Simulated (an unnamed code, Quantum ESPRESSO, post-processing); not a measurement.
# Band offsets of the GaP/AlP(110) superlattice, 5 + 5 layers, a = 5.51 Å, part 7 of 8

How do the band edges meet in the GaP/AlP(110) superlattice, 5 + 5 layers, a = 5.51 Å?

Quantum ESPRESSO 7.5; plane-wave DFT, PBE, GBRV ultrasoft pseudopotentials; geometry and cross-check by the unnamed code with PAW datasets.

So far. Step 10 (Macroscopic average of bulk AlP): In a crystal the running mean should be flat; that of average.x keeps a ripple of 0.23 eV. The line-up therefore uses an exact Fourier window on the same potential. Step 11 (SCF with pw.x of the superlattice): The run needed 23 iterations to bring the estimated error under 1e-07 Ry; the largest force on any atom, held or free, is 0.01 eV/Å.

**14. Projected density of states**

Projections on atomic orbitals tell which layers and orbitals hold the states near the zero of energy.

Contents of pdos.in:

```
&projwfc
  prefix = 'ab'
  outdir = './out'
  filpdos = 'pdos'
  Emin = 3.987
  Emax = 10.987
  DeltaE = 0.05
  ngauss = 0
  degauss = 0.006
/
```

Launch:

```sh
$ OMP_NUM_THREADS=1 mpirun -n 8 projwfc.x -in pdos.in > pdos.out
```

Numbers of over 12 decimals in the logs are rounded to 6 here.

The log of the run:

```text
[banner, memory and clock lines left out]
Program PROJWFC v.7.5 starts

          URL

     ./out/ab.save/

     IMPORTANT: XC functional enforced from input :
     Exchange-correlation= PBE
                           (   1   4   3   4   0   0   0)
     Any further DFT definition will be discarded
     Please, verify this is what you really want

     Gaussian broadening (read from input): ngauss,degauss=   0    0.006000

     Calling projwave ....
     one sub-group per band group will be used

     linear algebra parallelized on   4 procs

  Problem Sizes
  natomwfc =          120
  nx       =           60
  nbnd     =           96
  nkstot   =           20
  npwx     =         1567
  nkb      =          315

     Atomic states used for projection
     (read from pseudopotential files):

     state #   1: atom   1 (Ga ), wfc  1 (l=1 m= 1)
     state #   2: atom   1 (Ga ), wfc  1 (l=1 m= 2)
     state #   3: atom   1 (Ga ), wfc  1 (l=1 m= 3)
     state #   4: atom   1 (Ga ), wfc  2 (l=2 m= 1)
     state #   5: atom   1 (Ga ), wfc  2 (l=2 m= 2)
     state #   6: atom   1 (Ga ), wfc  2 (l=2 m= 3)
     state #   7: atom   1 (Ga ), wfc  2 (l=2 m= 4)
     state #   8: atom   1 (Ga ), wfc  2 (l=2 m= 5)
     state #   9: atom   1 (Ga ), wfc  3 (l=0 m= 1)
     state #  10: atom   1 (Ga ), wfc  4 (l=1 m= 1)
     state #  11: atom   1 (Ga ), wfc  4 (l=1 m= 2)
     state #  12: atom   1 (Ga ), wfc  4 (l=1 m= 3)
     state #  13: atom   2 (P  ), wfc  1 (l=0 m= 1)
     state #  14: atom   2 (P  ), wfc  2 (l=1 m= 1)
     state #  15: atom   2 (P  ), wfc  2 (l=1 m= 2)
     state #  16: atom   2 (P  ), wfc  2 (l=1 m= 3)
     state #  17: atom   3 (Ga ), wfc  1 (l=1 m= 1)
     state #  18: atom   3 (Ga ), wfc  1 (l=1 m= 2)
     state #  19: atom   3 (Ga ), wfc  1 (l=1 m= 3)
     state #  20: atom   3 (Ga ), wfc  2 (l=2 m= 1)
     state #  21: atom   3 (Ga ), wfc  2 (l=2 m= 2)
     state #  22: atom   3 (Ga ), wfc  2 (l=2 m= 3)
     state #  23: atom   3 (Ga ), wfc  2 (l=2 m= 4)
     state #  24: atom   3 (Ga ), wfc  2 (l=2 m= 5)
     state #  25: atom   3 (Ga ), wfc  3 (l=0 m= 1)
     state #  26: atom   3 (Ga ), wfc  4 (l=1 m= 1)
     state #  27: atom   3 (Ga ), wfc  4 (l=1 m= 2)
     state #  28: atom   3 (Ga ), wfc  4 (l=1 m= 3)
     state #  29: atom   4 (P  ), wfc  1 (l=0 m= 1)
     state #  30: atom   4 (P  ), wfc  2 (l=1 m= 1)
     state #  31: atom   4 (P  ), wfc  2 (l=1 m= 2)
     state #  32: atom   4 (P  ), wfc  2 (l=1 m= 3)
     state #  33: atom   5 (Ga ), wfc  1 (l=1 m= 1)
     state #  34: atom   5 (Ga ), wfc  1 (l=1 m= 2)
     state #  35: atom   5 (Ga ), wfc  1 (l=1 m= 3)
     state #  36: atom   5 (Ga ), wfc  2 (l=2 m= 1)
     state #  37: atom   5 (Ga ), wfc  2 (l=2 m= 2)
     state #  38: atom   5 (Ga ), wfc  2 (l=2 m= 3)
     state #  39: atom   5 (Ga ), wfc  2 (l=2 m= 4)
     state #  40: atom   5 (Ga ), wfc  2 (l=2 m= 5)
     state #  41: atom   5 (Ga ), wfc  3 (l=0 m= 1)
     state #  42: atom   5 (Ga ), wfc  4 (l=1 m= 1)
     state #  43: atom   5 (Ga ), wfc  4 (l=1 m= 2)
     state #  44: atom   5 (Ga ), wfc  4 (l=1 m= 3)
     state #  45: atom   6 (P  ), wfc  1 (l=0 m= 1)
     state #  46: atom   6 (P  ), wfc  2 (l=1 m= 1)
     state #  47: atom   6 (P  ), wfc  2 (l=1 m= 2)
     state #  48: atom   6 (P  ), wfc  2 (l=1 m= 3)
     state #  49: atom   7 (Ga ), wfc  1 (l=1 m= 1)
     state #  50: atom   7 (Ga ), wfc  1 (l=1 m= 2)
     state #  51: atom   7 (Ga ), wfc  1 (l=1 m= 3)
     state #  52: atom   7 (Ga ), wfc  2 (l=2 m= 1)
     state #  53: atom   7 (Ga ), wfc  2 (l=2 m= 2)
     state #  54: atom   7 (Ga ), wfc  2 (l=2 m= 3)
     state #  55: atom   7 (Ga ), wfc  2 (l=2 m= 4)
     state #  56: atom   7 (Ga ), wfc  2 (l=2 m= 5)
     state #  57: atom   7 (Ga ), wfc  3 (l=0 m= 1)
     state #  58: atom   7 (Ga ), wfc  4 (l=1 m= 1)
     state #  59: atom   7 (Ga ), wfc  4 (l=1 m= 2)
     state #  60: atom   7 (Ga ), wfc  4 (l=1 m= 3)
     state #  61: atom   8 (P  ), wfc  1 (l=0 m= 1)
     state #  62: atom   8 (P  ), wfc  2 (l=1 m= 1)
     state #  63: atom   8 (P  ), wfc  2 (l=1 m= 2)
     state #  64: atom   8 (P  ), wfc  2 (l=1 m= 3)
     state #  65: atom   9 (Ga ), wfc  1 (l=1 m= 1)
     state #  66: atom   9 (Ga ), wfc  1 (l=1 m= 2)
     state #  67: atom   9 (Ga ), wfc  1 (l=1 m= 3)
     state #  68: atom   9 (Ga ), wfc  2 (l=2 m= 1)
     state #  69: atom   9 (Ga ), wfc  2 (l=2 m= 2)
     state #  70: atom   9 (Ga ), wfc  2 (l=2 m= 3)
     state #  71: atom   9 (Ga ), wfc  2 (l=2 m= 4)
     state #  72: atom   9 (Ga ), wfc  2 (l=2 m= 5)
     state #  73: atom   9 (Ga ), wfc  3 (l=0 m= 1)
     state #  74: atom   9 (Ga ), wfc  4 (l=1 m= 1)
     state #  75: atom   9 (Ga ), wfc  4 (l=1 m= 2)
     state #  76: atom   9 (Ga ), wfc  4 (l=1 m= 3)
     state #  77: atom  10 (P  ), wfc  1 (l=0 m= 1)
     state #  78: atom  10 (P  ), wfc  2 (l=1 m= 1)
     state #  79: atom  10 (P  ), wfc  2 (l=1 m= 2)
     state #  80: atom  10 (P  ), wfc  2 (l=1 m= 3)
     state #  81: atom  11 (Al ), wfc  1 (l=0 m= 1)
     state #  82: atom  11 (Al ), wfc  2 (l=1 m= 1)
     state #  83: atom  11 (Al ), wfc  2 (l=1 m= 2)
     state #  84: atom  11 (Al ), wfc  2 (l=1 m= 3)
     state #  85: atom  12 (P  ), wfc  1 (l=0 m= 1)
     state #  86: atom  12 (P  ), wfc  2 (l=1 m= 1)
     state #  87: atom  12 (P  ), wfc  2 (l=1 m= 2)
     state #  88: atom  12 (P  ), wfc  2 (l=1 m= 3)
     state #  89: atom  13 (Al ), wfc  1 (l=0 m= 1)
     state #  90: atom  13 (Al ), wfc  2 (l=1 m= 1)
     state #  91: atom  13 (Al ), wfc  2 (l=1 m= 2)
     state #  92: atom  13 (Al ), wfc  2 (l=1 m= 3)
     state #  93: atom  14 (P  ), wfc  1 (l=0 m= 1)
     state #  94: atom  14 (P  ), wfc  2 (l=1 m= 1)
     state #  95: atom  14 (P  ), wfc  2 (l=1 m= 2)
     state #  96: atom  14 (P  ), wfc  2 (l=1 m= 3)
     state #  97: atom  15 (Al ), wfc  1 (l=0 m= 1)
     state #  98: atom  15 (Al ), wfc  2 (l=1 m= 1)
     state #  99: atom  15 (Al ), wfc  2 (l=1 m= 2)
     state # 100: atom  15 (Al ), wfc  2 (l=1 m= 3)
     state # 101: atom  16 (P  ), wfc  1 (l=0 m= 1)
     state # 102: atom  16 (P  ), wfc  2 (l=1 m= 1)
     state # 103: atom  16 (P  ), wfc  2 (l=1 m= 2)
     state # 104: atom  16 (P  ), wfc  2 (l=1 m= 3)
     state # 105: atom  17 (Al ), wfc  1 (l=0 m= 1)
     state # 106: atom  17 (Al ), wfc  2 (l=1 m= 1)
     state # 107: atom  17 (Al ), wfc  2 (l=1 m= 2)
     state # 108: atom  17 (Al ), wfc  2 (l=1 m= 3)
     state # 109: atom  18 (P  ), wfc  1 (l=0 m= 1)
     state # 110: atom  18 (P  ), wfc  2 (l=1 m= 1)
     state # 111: atom  18 (P  ), wfc  2 (l=1 m= 2)
     state # 112: atom  18 (P  ), wfc  2 (l=1 m= 3)
     state # 113: atom  19 (Al ), wfc  1 (l=0 m= 1)
     state # 114: atom  19 (Al ), wfc  2 (l=1 m= 1)
     state # 115: atom  19 (Al ), wfc  2 (l=1 m= 2)
     state # 116: atom  19 (Al ), wfc  2 (l=1 m= 3)
     state # 117: atom  20 (P  ), wfc  1 (l=0 m= 1)
     state # 118: atom  20 (P  ), wfc  2 (l=1 m= 1)
     state # 119: atom  20 (P  ), wfc  2 (l=1 m= 2)
     state # 120: atom  20 (P  ), wfc  2 (l=1 m= 3)

[... projections of each state ...]
Lowdin Charges:

     Atom #   1: total charge =  18.8733, s =  1.0211,
     Atom #   1: total charge =  18.8733, p =  7.8631, pz=  2.6215, px=  2.6198, py=  2.6218,
     Atom #   1: total charge =  18.8733, d =  9.9891, dz2=  1.9976, dxz=  1.9972, dyz=  1.9987, dx2-y2=  1.9983, dxy=  1.9972,
     Atom #   2: total charge =   5.1364, s =  1.4118,
     Atom #   2: total charge =   5.1364, p =  3.7246, pz=  1.2744, px=  1.2390, py=  1.2112,
     Atom #   2: total charge =   5.1364, d =  0.0000, dz2=  0.0000, dxz=  0.0000, dyz=  0.0000, dx2-y2=  0.0000, dxy=  0.0000,
     Atom #   3: total charge =  18.8896, s =  1.0254,
     Atom #   3: total charge =  18.8896, p =  7.8754, pz=  2.6267, px=  2.6230, py=  2.6256,
     Atom #   3: total charge =  18.8896, d =  9.9888, dz2=  1.9976, dxz=  1.9972, dyz=  1.9986, dx2-y2=  1.9983, dxy=  1.9972,
     Atom #   4: total charge =   5.0692, s =  1.4294,
     Atom #   4: total charge =   5.0692, p =  3.6398, pz=  1.2157, px=  1.2107, py=  1.2133,
     Atom #   4: total charge =   5.0692, d =  0.0000, dz2=  0.0000, dxz=  0.0000, dyz=  0.0000, dx2-y2=  0.0000, dxy=  0.0000,
     Atom #   5: total charge =  18.8929, s =  1.0269,
     Atom #   5: total charge =  18.8929, p =  7.8771, pz=  2.6272, px=  2.6241, py=  2.6258,
     Atom #   5: total charge =  18.8929, d =  9.9888, dz2=  1.9975, dxz=  1.9972, dyz=  1.9987, dx2-y2=  1.9983, dxy=  1.9972,
     Atom #   6: total charge =   5.0709, s =  1.4295,
     Atom #   6: total charge =   5.0709, p =  3.6414, pz=  1.2161, px=  1.2119, py=  1.2134,
     Atom #   6: total charge =   5.0709, d =  0.0000, dz2=  0.0000, dxz=  0.0000, dyz=  0.0000, dx2-y2=  0.0000, dxy=  0.0000,
     Atom #   7: total charge =  18.8896, s =  1.0254,
     Atom #   7: total charge =  18.8896, p =  7.8753, pz=  2.6267, px=  2.6230, py=  2.6256,
     Atom #   7: total charge =  18.8896, d =  9.9888, dz2=  1.9976, dxz=  1.9972, dyz=  1.9986, dx2-y2=  1.9983, dxy=  1.9972,
     Atom #   8: total charge =   5.0692, s =  1.4294,
     Atom #   8: total charge =   5.0692, p =  3.6398, pz=  1.2157, px=  1.2107, py=  1.2133,
     Atom #   8: total charge =   5.0692, d =  0.0000, dz2=  0.0000, dxz=  0.0000, dyz=  0.0000, dx2-y2=  0.0000, dxy=  0.0000,
     Atom #   9: total charge =  18.8733, s =  1.0211,
     Atom #   9: total charge =  18.8733, p =  7.8631, pz=  2.6215, px=  2.6198, py=  2.6218,
     Atom #   9: total charge =  18.8733, d =  9.9891, dz2=  1.9976, dxz=  1.9972, dyz=  1.9987, dx2-y2=  1.9983, dxy=  1.9972,
     Atom #  10: total charge =   5.1364, s =  1.4118,
     Atom #  10: total charge =   5.1364, p =  3.7246, pz=  1.2743, px=  1.2390, py=  1.2112,
     Atom #  10: total charge =   5.1364, d =  0.0000, dz2=  0.0000, dxz=  0.0000, dyz=  0.0000, dx2-y2=  0.0000, dxy=  0.0000,
     Atom #  11: total charge =   2.6186, s =  0.8655,
     Atom #  11: total charge =   2.6186, p =  1.7530, pz=  0.5858, px=  0.5821, py=  0.5851,
     Atom #  11: total charge =   2.6186, d =  0.0000, dz2=  0.0000, dxz=  0.0000, dyz=  0.0000, dx2-y2=  0.0000, dxy=  0.0000,
     Atom #  12: total charge =   5.2774, s =  1.3826,
     Atom #  12: total charge =   5.2774, p =  3.8947, pz=  1.2722, px=  1.2961, py=  1.3264,
     Atom #  12: total charge =   5.2774, d =  0.0000, dz2=  0.0000, dxz=  0.0000, dyz=  0.0000, dx2-y2=  0.0000, dxy=  0.0000,
     Atom #  13: total charge =   2.6025, s =  0.8604,
     Atom #  13: total charge =   2.6025, p =  1.7420, pz=  0.5823, px=  0.5794, py=  0.5803,
     Atom #  13: total charge =   2.6025, d =  0.0000, dz2=  0.0000, dxz=  0.0000, dyz=  0.0000, dx2-y2=  0.0000, dxy=  0.0000,
     Atom #  14: total charge =   5.3472, s =  1.3709,
     Atom #  14: total charge =   5.3472, p =  3.9763, pz=  1.3284, px=  1.3237, py=  1.3242,
     Atom #  14: total charge =   5.3472, d =  0.0000, dz2=  0.0000, dxz=  0.0000, dyz=  0.0000, dx2-y2=  0.0000, dxy=  0.0000,
     Atom #  15: total charge =   2.5991, s =  0.8590,
     Atom #  15: total charge =   2.5991, p =  1.7401, pz=  0.5815, px=  0.5783, py=  0.5803,
     Atom #  15: total charge =   2.5991, d =  0.0000, dz2=  0.0000, dxz=  0.0000, dyz=  0.0000, dx2-y2=  0.0000, dxy=  0.0000,
     Atom #  16: total charge =   5.3458, s =  1.3710,
     Atom #  16: total charge =   5.3458, p =  3.9748, pz=  1.3279, px=  1.3230, py=  1.3238,
     Atom #  16: total charge =   5.3458, d =  0.0000, dz2=  0.0000, dxz=  0.0000, dyz=  0.0000, dx2-y2=  0.0000, dxy=  0.0000,
     Atom #  17: total charge =   2.6024, s =  0.8604,
     Atom #  17: total charge =   2.6024, p =  1.7420, pz=  0.5823, px=  0.5794, py=  0.5803,
     Atom #  17: total charge =   2.6024, d =  0.0000, dz2=  0.0000, dxz=  0.0000, dyz=  0.0000, dx2-y2=  0.0000, dxy=  0.0000,
     Atom #  18: total charge =   5.3472, s =  1.3709,
     Atom #  18: total charge =   5.3472, p =  3.9763, pz=  1.3284, px=  1.3237, py=  1.3242,
     Atom #  18: total charge =   5.3472, d =  0.0000, dz2=  0.0000, dxz=  0.0000, dyz=  0.0000, dx2-y2=  0.0000, dxy=  0.0000,
     Atom #  19: total charge =   2.6185, s =  0.8655,
     Atom #  19: total charge =   2.6185, p =  1.7530, pz=  0.5858, px=  0.5821, py=  0.5851,
     Atom #  19: total charge =   2.6185, d =  0.0000, dz2=  0.0000, dxz=  0.0000, dyz=  0.0000, dx2-y2=  0.0000, dxy=  0.0000,
     Atom #  20: total charge =   5.2774, s =  1.3826,
     Atom #  20: total charge =   5.2774, p =  3.8947, pz=  1.2722, px=  1.2961, py=  1.3264,
     Atom #  20: total charge =   5.2774, d =  0.0000, dz2=  0.0000, dxz=  0.0000, dyz=  0.0000, dx2-y2=  0.0000, dxy=  0.0000,
     Spilling Parameter:   0.0029
```

This step gave:

```
spilling of the projection : 0.0029
```

The density of states has structure finer than the step of the table below, so its rows give means over 0.2 eV, whole bins alone (the curve runs from -3.00 to 2.35 eV). Peaks (eV: height): -2.45: 21.4, -1.90: 16.5, 2.05: 15.8.

Gaussian width 0.006 Ry; cut where the computed bands begin to run out. The density of states by energy, zero at the Fermi level; means over each step:

```
energy (eV)  density of states (states/eV a cell)
       -2.8                                  14.4
       -2.6                                  15.5
       -2.4                                  17.5
       -2.2                                  11.5
       -2.0                                  13.8
       -1.8                                  12.1
       -1.6                                  8.55
       -1.4                                  4.67
       -1.2                                  3.90
       -1.0                                  1.68
       -0.8                                 0.327
       -0.6                               0.00511
       -0.4                                     0
       -0.2                                     0
        0.0                                     0
        0.2                                     0
        0.4                               0.00179
        0.6                                 0.327
        0.8                                  1.52
        1.0                                  2.89
        1.2                                  5.45
        1.4                                  7.20
        1.6                                  8.72
        1.8                                  12.6
        2.0                                  15.0
        2.2                                  14.2
```

Projected DOS an atom over height of the atomic layer and energy from the Fermi level. Columns are the atomic layers from the bottom up.

Ten even steps from '0' (0.00 states/eV) to '9' (0.89 states/eV), each cell a mean:
```
7767776767
7888766666
6777654345
4444433333
3333322222
1111111111
0000001110
0000000000
0000000000
0000000000
0000000000
0000000000
0000000000
0000000000
2222211111
3333322222
5555554445
8888877777
6555666666
9999999999
7777788988
7777777777
```
Columns: height of the atomic layer (Å) from 0.00292 to 17.5; rows upwards: energy from the Fermi level (eV) from -3.00 to 2.35.

Löwdin valence electrons by atom:

```
atom  Löwdin valence electrons (e)
 Ga1                          18.9
  P2                           5.1
 Ga3                          18.9
  P4                           5.1
 Ga5                          18.9
  P6                           5.1
 Ga7                          18.9
  P8                           5.1
 Ga9                          18.9
 P10                           5.1
Al11                           2.6
 P12                           5.3
Al13                           2.6
 P14                           5.3
Al15                           2.6
 P16                           5.3
Al17                           2.6
 P18                           5.3
Al19                           2.6
 P20                           5.3
```

The atomic orbitals miss 0.3 % of the occupied states; for empty states the projections can miss much more.

**15. The line-up**

Each edge is taken over its own crystal's mean potential and then placed on the mean potential of those layers in the superlattice:

```
crystal  valence top − mean (eV)  conduction bottom − mean (eV)  mean in the superlattice (eV)
    GaP                    4.301                          5.858                          1.950
    AlP                    3.665                          5.300                          2.131
```

Valence offset = (3.665 + 2.131) − (4.301 + 1.950) = -0.456 eV; conduction offset = -0.378 eV.

**16. Cross-check with the unnamed code of bulk GaP**

As a check, the same structure is run in the unnamed code.

Level of this step: plane-wave DFT, PBE, unnamed-code PAW (unnamed code).

Contents of input.yaml:

```yaml
crystal:
  lattice:
    - [5.51, 0.0, 0.0]
    - [0.0, 3.8961583643, 0.0]
    - [0.0, 0.0, 3.8961583643]
  atoms:
    - { symbol: Ga, position: [0.0, 0.0, 0.0] }
    - { symbol: P, position: [0.25, 0.5, 0.0] }
    - { symbol: Ga, position: [0.5, 0.5, 0.5] }
    - { symbol: P, position: [0.75, 0.0, 0.5] }
kpoints:
  mp_grid: { grid: [6, 8, 8] }
hamiltonian:
  xc: pbe
scf:
  occupations: { method: fermi_dirac, width: 0.02 }
  convergence: { dr2_threshold: 1.0e-08 }
output:
  eigenvalues: true
checkpoint:
  write: az.a.run
  compress: false
  write_wavefunctions: false
```

Launch:

```sh
$ dft run input.yaml --threads 8 --pin off --max-ram 16384MiB --backend cpu --events-out ev --progress --plain --runs-dir out
```

The log of the run:

```text
[...]
Crystal: 4 atoms, lattice volume = 83.642 Å³
Basis set: ecut = 420 eV, 1659 PW (Γ)
Bands: 22, of which v1, the nominal top of the filled ones, is band 18 counted from 1 (17 counted from 0)
Symmetry: 16 space group operations
[...]
k-points: 60 of 384 (time reversal used)
[...]
SCF iter   1: F=—  HF=-9079.120752 eV  |F-HF|=—  |Δ(HF+E_count)|=         —  Δρ=1.51e-3  dr2=3.06e-3  ethr=1.77e-3  ⟨swp⟩=6.6  Hψ=6689  notcnv=0
[...]
SCF iter   7: F=-9079.117949 eV  HF=-9079.117949 eV  |F-HF|=1.73e-9  |Δ(HF+E_count)|=   1.78e-7  Δρ=1.13e-6  dr2=1.23e-9  ethr=2.78e-11  ⟨swp⟩=3.0  Hψ=5294  notcnv=0
SCF 1 converged in 7 iterations: F = -9079.117949 eV  dr2 = 1.23e-9
[...]
SCF converged after 7 iterations
Free energy (F): -9079.117949 eV
[...]
Internal energy: -9079.117949 eV  (E = F + TS)
E sigma→0 (E₀):  -9079.117949 eV
Fermi energy:    7.461374 eV
[...]
--- Band table (eV; the first three rows and the last of 60) ---
  k-point 0: bands = [... 14 lower, 4.1087, 6.6797, 6.6800, 6.6800, 8.2411, 8.4023, 8.5312, 10.5729]
  k-point 1: bands = [... 14 lower, 4.2151, 5.5340, 6.3087, 6.6218, 8.5733, 8.9797, 9.4408, 10.6247]
  k-point 2: bands = [... 14 lower, 3.9281, 4.5212, 5.3987, 6.4215, 8.8970, 9.5364, 10.9550, 11.0591]
  k-point 59: bands = [... 14 lower, 3.2572, 3.2572, 3.4147, 3.4147, 11.3740, 11.3740, 11.4003, 11.4003]
```

Wall time 1.8 s (8 threads); peak memory 0.4 GiB.

Read from the output:

| Item | Value |
| --- | --- |
| free energy | -9079.1179 eV |
| Fermi energy | 7.461 eV |
| gap by band count | 1.561 eV |
| symmetry operations | 16 |

**17. The same in the unnamed code of bulk AlP**

input.yaml, the sections that differ from step 16:

```yaml
crystal:
  lattice:
    - [5.51, 0.0, 0.0]
    - [0.0, 3.8961583643, 0.0]
    - [0.0, 0.0, 3.8961583643]
  atoms:
    - { symbol: Al, position: [0.0, 0.0, 0.0] }
    - { symbol: P, position: [0.25, 0.5, 0.0] }
    - { symbol: Al, position: [0.5, 0.5, 0.5] }
    - { symbol: P, position: [0.75, 0.0, 0.5] }
checkpoint:
  write: az.b.run
  compress: false
  write_wavefunctions: false
# kpoints, hamiltonian, scf, output: as in step 16
```

The log of the run:

```text
[...]
Crystal: 4 atoms, lattice volume = 83.642 Å³
Basis set: ecut = 420 eV, 1659 PW (Γ)
Bands: 12, of which v1, the nominal top of the filled ones, is band 8 counted from 1 (7 counted from 0)
Symmetry: 16 space group operations
[...]
k-points: 60 of 384 (time reversal used)
[...]
SCF iter   1: F=—  HF=-2588.888658 eV  |F-HF|=—  |Δ(HF+E_count)|=         —  Δρ=1.42e-3  dr2=2.98e-3  ethr=1.77e-3  ⟨swp⟩=7.9  Hψ=5939  notcnv=0
[...]
SCF iter   6: F=-2588.887826 eV  HF=-2588.887826 eV  |F-HF|=3.64e-12  |Δ(HF+E_count)|=   2.62e-9  Δρ=1.34e-7  dr2=1.40e-11  ethr=7.94e-12  ⟨swp⟩=2.1  Hψ=3184  notcnv=0
SCF 1 converged in 6 iterations: F = -2588.887826 eV  dr2 = 1.40e-11
[...]
SCF converged after 6 iterations
Free energy (F): -2588.887826 eV
[...]
Internal energy: -2588.887826 eV  (E = F + TS)
E sigma→0 (E₀):  -2588.887826 eV
Fermi energy:    5.604631 eV
[...]
--- Band table (eV; the first three rows and the last of 60) ---
  k-point 0: bands = [... 4 lower, 2.7413, 4.7843, 4.7843, 4.7843, 6.4191, 7.2620, 7.8593, 9.3094]
  k-point 1: bands = [... 4 lower, 2.8342, 3.9772, 4.5167, 4.7570, 6.7801, 7.9773, 8.3974, 9.2938]
  k-point 2: bands = [... 4 lower, 2.6190, 3.1014, 3.8095, 4.6413, 7.2437, 8.8816, 9.4535, 9.7313]
  k-point 59: bands = [... 4 lower, 1.7184, 1.7184, 2.0655, 2.0655, 9.1008, 9.1008, 10.5883, 10.5883]
```

Run time: 0.89 s. Hardware: 8 threads; peak memory 0.44 GiB; 6 s of CPU time.

This step gave:

```
free energy       : -2588.8878 eV
Fermi energy      : 5.605 eV
gap by band count : 1.635 eV
```

(Continued in part 8 of 8.)

[Logs are printed without paths, hosts, clocks, repeated set-up lines and the standing remarks that a program may print on its own settings, such as how far it seeks lower states.]

[Hosts, paths, dates, database ids (printed as entryN), source tags and the programs' standing remarks are cut or masked in the printed files.]

[Maps of the electrostatic potential energy from the unnamed code leave out the sawtooth potential of an applied field or a dipole correction, so their vacuum need not be flat; planar profiles and work functions include it.]
